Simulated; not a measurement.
### A hypothetical structure for EuIn2N2

The structure is tetragonal, space group I4/mmm (No. 139). Conventional cell: a = 4.121 Å, b = 4.121 Å, c = 11.634 Å, α = 90.00°, β = 90.00°, γ = 90.00°. Nearest to Eu lie 8 N at 3.38 Å. In has 4 N at 2.38 Å nearest. Nearest to N lie 4 In at 2.38 Å and 4 Eu at 3.38 Å. Farther neighbours and most contacts between anions are not listed. That group holds within 0.01 Å; judged at 0.001 Å it is Fmmm (No. 69).

```xyz
5
Lattice="0.0000 2.9149 5.8171 2.9126 0.0000 5.8171 2.9126 2.9149 0.0000" Properties=species:S:1:pos:R:3 pbc="T T T"
Eu    0.0000    0.0000    0.0000
In    1.4563    1.4575    2.9086
In    4.3688    4.3724    8.7257
N     2.9126    2.9149    7.5248
N     2.9126    2.9149    4.1094
```

```
method               : DFT, PBE, plane-wave PAW, default files, scalar-relativistic, ferromagnetic start, cell and ions relaxed at zero pressure (and 1 further level or step)
program              : unnamed code
settings of one run  : cutoff 420 eV, 7×7×7 k-mesh, Fermi-Dirac occupations, smearing width 0.05 eV, collinear spin, starting moments 7 0 0 0 0 μB
cost                 : 2 runs, 69 s in all on 4 threads of Intel Xeon Platinum 8488C (Sapphire Rapids), shared host (the runs of this entry)
notes                : The run is spin-polarised, with a total moment of 7.46 μB a cell (absolute 7.47). The f shell may be open and has no Hubbard U, so its place in energy and the volume are uncertain. Bands cross the Fermi level, so it is a metal or semimetal at this level. Spin-orbit coupling is left out, which can matter for elements this heavy.
space group, relaxed : I4/mmm
conventional cell    : a = 4.121, b = 4.121, c = 11.634 Å; α = 90.0°, β = 90.0°, γ = 90.0°
volume per atom      : 19.75 Å³ (guess 18.95)
total moment         : 7.46 μB in the cell of 5 atoms
```

EuIn2N2 relaxes to I4/mmm with a = 4.121, b = 4.121 and c = 11.634 Å. The guessed volume was 4 % too small.

[Logs are printed without paths, hosts, clocks, repeated set-up lines and the standing remarks that a program may print on its own settings, such as how far it seeks lower states.]

[Hosts, paths, dates, database ids (printed as entryN), source tags and the programs' standing remarks are cut or masked in the printed files.]
